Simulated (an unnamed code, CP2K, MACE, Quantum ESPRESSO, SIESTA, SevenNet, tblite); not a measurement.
# Bulk modulus of random rock-salt alloy of NbC and TiC (64 atoms) across programs

Aim: pressure against volume for random rock-salt alloy of NbC and TiC (64 atoms), with plane waves as the reference.

Results are calculated, not measured.

## Step 1: The cell

The cell holds 64 atoms (28 Nb, 32 C and 4 Ti), with edges of 8.90, 8.90 and 8.90 Å. Recipe: rock-salt NbC, 2 x 2 x 2 conventional cells, 4 of 32 Nb sites given to Ti at random (x = 0.125), lattice by Vegard's rule (a = 4.452 Å); not relaxed, displaced by a Gaussian of 0.02 Å. Then the atoms were relaxed with MACE MP-0b3 medium in the fixed cell.

Bonds by pair of elements; cutoffs follow the first minimum of g(r), held within bounds set by covalent radii, and pairs that aren't listed don't count as bonded:

| pair A-B | cutoff (Å) | bonds | mean length (Å) | spread (Å) | shortest (Å) | B about A | A about B |
| --- | --- | --- | --- | --- | --- | --- | --- |
| C-Nb | 2.81 | 168 | 2.23 | 0.013 | 2.20 | 5.25 | 6 |
| C-Ti | 2.76 | 24 | 2.21 | 0.017 | 2.17 | 0.75 | 6 |

## Step 2: The reference input

Quantum ESPRESSO 7.5: Kohn-Sham DFT, PBE, SSSP efficiency 1.3.0 pseudopotentials, plane waves. Its input, pw.in, for the unchanged cell:

```
&control
  calculation = 'scf'
  pseudo_dir = './pseudo'
  outdir = './tmp'
  disk_io = 'none'
  tprnfor = .true.
  tstress = .true.
/
&system
  ibrav = 0
  nat = 64
  ntyp = 3
  ecutwfc = 60
  ecutrho = 480
  nosym = .true.
  occupations = 'smearing'
  smearing = 'fd'
  degauss = 0.003675
/
&electrons
  conv_thr = 3.2e-07
  electron_maxstep = 100
  mixing_beta = 0.2
  mixing_mode = 'local-TF'
  diagonalization = 'david'
/
ATOMIC_SPECIES
Nb 92.906 Nb.upf
C 12.011 C.upf
Ti 47.867 Ti.upf
CELL_PARAMETERS angstrom
8.90460 0.00000 0.00000
0.00000 8.90460 0.00000
0.00000 0.00000 8.90460
ATOMIC_POSITIONS crystal
Nb 0.00000 0.99886 0.99820
C 0.25040 0.00014 0.99944
Nb 0.00005 0.25078 0.24964
C 0.25041 0.25045 0.24964
[... 58 atom lines left out ...]
Nb 0.74915 0.74974 0.50212
C 0.50032 0.74982 0.50034
K_POINTS gamma
```

```console
$ OMP_NUM_THREADS=1 mpirun -np 4 pw.x -in pw.in > output.txt
```

Wall time 4.6 min (4 MPI ranks of Arm Neoverse V1, shared host); peak memory 2.5 GiB.

It converged with an r.m.s. force component of 0.077 eV/Å and a pressure of 2.8 GPa.

## Step 3: The levels

Every level solves the same cells as single points. CPU time is summed over a level's finished runs, on a host shared with the other runs, so it is rough; the force column is the median over cells of the r.m.s. difference of force components from the reference.

| level | basis or training data | k-points | runs finished | CPU time | peak memory (GiB) | force difference (meV/Å) |
| --- | --- | --- | --- | --- | --- | --- |
| QE, PBE | plane waves, SSSP efficiency, 60/480 Ry | Γ | 3 of 3 | 50 min | 2.5 | reference |
| CP2K double zeta, PBE | DZVP-UZH, GTH-PBE potentials, 800 Ry | Γ | 3 of 3 | - | - | 12 |
| SIESTA DZP, PBE | DZP orbitals, shift 0.01 Ry, mesh 500 Ry | Γ | 3 of 3 | - | - | 40 |
| MACE MP-0b3 medium | trained on PBE(+U) plane-wave data | - | 3 of 3 | - | - | 79 |
| SevenNet 0 | trained on PBE(+U) plane-wave data | - | 3 of 3 | - | - | 77 |

Runs without a converged result: tblite GFN1-xTB, 3 single points (not converged). A level enters a table below only where it finished every cell that the table needs.

The reference's own r.m.s. force component runs from 73 to 89 meV/Å over these cells. MACE MP-0b3 medium relaxed the atoms, so in the cells that it relaxed its own forces are small, and its entry isn't an independent test there.

## Step 4: Pressure against volume

The cell is scaled evenly, and at each volume MACE MP-0b3 medium relaxes the atoms again before the single points. The unchanged volume is 11.032 Å³ an atom. Pressures in GPa:

| level | -3 % | 0 | +3 % |
| --- | --- | --- | --- |
| QE, PBE | 12.84 | 2.75 | -5.88 |
| CP2K double zeta, PBE | 15.34 | 4.97 | -3.92 |
| SIESTA DZP, PBE | 16.51 | 6.05 | -2.88 |
| MACE MP-0b3 medium | 16.93 | 6.58 | -2.31 |
| SevenNet 0 | 17.57 | 7.05 | -1.91 |

Energy less that of the unchanged cell at the same level, in meV an atom:

| level | -3 % | +3 % |
| --- | --- | --- |
| QE, PBE | 16.57 | 3.00 |
| CP2K double zeta, PBE | 20.87 | -0.89 |
| SIESTA DZP, PBE | 23.09 | -2.98 |
| MACE MP-0b3 medium | 23.98 | -4.18 |
| SevenNet 0 | 25.15 | -5.03 |

## Step 5: Moduli

From the three volumes nearest the unchanged one: B from the slope of pressure against ln V and from the curvature of the energy, the pressure that the slope of the energy implies, and the volume change at which the printed pressure crosses zero (a dash if it doesn't within the range).

| level | B from pressures (GPa) | B from energies (GPa) | printed pressure (GPa) | pressure from energies (GPa) | zero pressure at (%) |
| --- | --- | --- | --- | --- | --- |
| QE, PBE | 312.0 | 315.8 | 2.75 | 3.29 | +0.9 |
| CP2K double zeta, PBE | 321.0 | 322.4 | 4.97 | 5.27 | +1.7 |
| SIESTA DZP, PBE | 323.1 | 324.4 | 6.05 | 6.31 | +2.0 |
| MACE MP-0b3 medium | 320.6 | 319.5 | 6.58 | 6.82 | +2.2 |
| SevenNet 0 | 324.7 | 324.7 | 7.05 | 7.30 | +2.4 |

As a check by hand on the reference: from -3 to +3 % the pressure falls by 18.72 GPa while ln V grows by 0.0600, a ratio of 311.9 GPa.

Gap between the highest filled and the lowest empty level on the runs' k-points, in eV:

| level | -3 % | 0 | +3 % |
| --- | --- | --- | --- |
| QE, PBE | 0.35 | 0.34 | 0.34 |
| CP2K double zeta, PBE | 0.34 | 0.33 | 0.33 |
| SIESTA DZP, PBE | 0.36 | 0.35 | 0.32 |

## Step 6: Findings

The plane-wave reference (PBE) gives a bulk modulus of 312.0 GPa from its pressures, at a volume where its pressure is 2.75 GPa; that pressure crosses zero at +0.9 %. Other programs at PBE: CP2K double zeta, PBE 321.0 GPa (+3 %) and SIESTA DZP, PBE 323.1 GPa (+4 %); their pressures lie +2.22 to +3.29 GPa from the reference's. Learned potentials: MACE MP-0b3 medium 320.6 GPa (+3 %) and SevenNet 0 324.7 GPa (+4 %); their pressures lie +3.83 to +4.29 GPa from the reference's.

The moduli are read at one volume but at unlike pressures, and a cell under tension is as a rule softer than one under compression. All slopes lie within 4 % of the reference's, while the pressures at one volume spread over 4.3 GPa, so the levels would settle at unlike volumes. Moduli from the energies run from 316 to 325 GPa, within 10 % of those from pressures. The reference's gap falls as the cell grows, from 0.35 eV at -3 % to 0.34 eV at +3 %.

**Limits.** The atoms follow MACE MP-0b3 medium, not each level's own minimum, so these moduli only approach relaxed ones and hang on that choice. Three points at finite strain give rough moduli, at the given volume rather than at zero pressure. Pressures at a fixed plane-wave cutoff or in a small atom-centred basis hold some basis error. The reference samples only Γ, in a cell whose shortest periodic width is 9 Å. The reference isn't exact: its cutoffs and mesh weren't converged further here. SIESTA's automatically made basis is far from complete, and its potentials were converted by us (checked for H, C, O, Si, Ge and Ca alone). The learned potentials mimic data converged in k, so the sampling error of the reference's coarse mesh counts against them here, while programs on the same mesh share it. CP2K warns in some runs that its smearing reaches the highest orbitals computed, so too few empty orbitals were added. Spin–orbit coupling is left out. The reference has no spin polarisation, so local moments can't form. Where levels are smeared, the DFT runs use Fermi–Dirac occupations at 580 K (0.05 eV), and energies are free energies.

[Logs are printed without paths, hosts, clocks, repeated set-up lines and the standing remarks that a program may print on its own settings, such as how far it seeks lower states.]

[Hosts, paths, dates, database ids (printed as entryN), source tags and the programs' standing remarks are cut or masked in the printed files.]
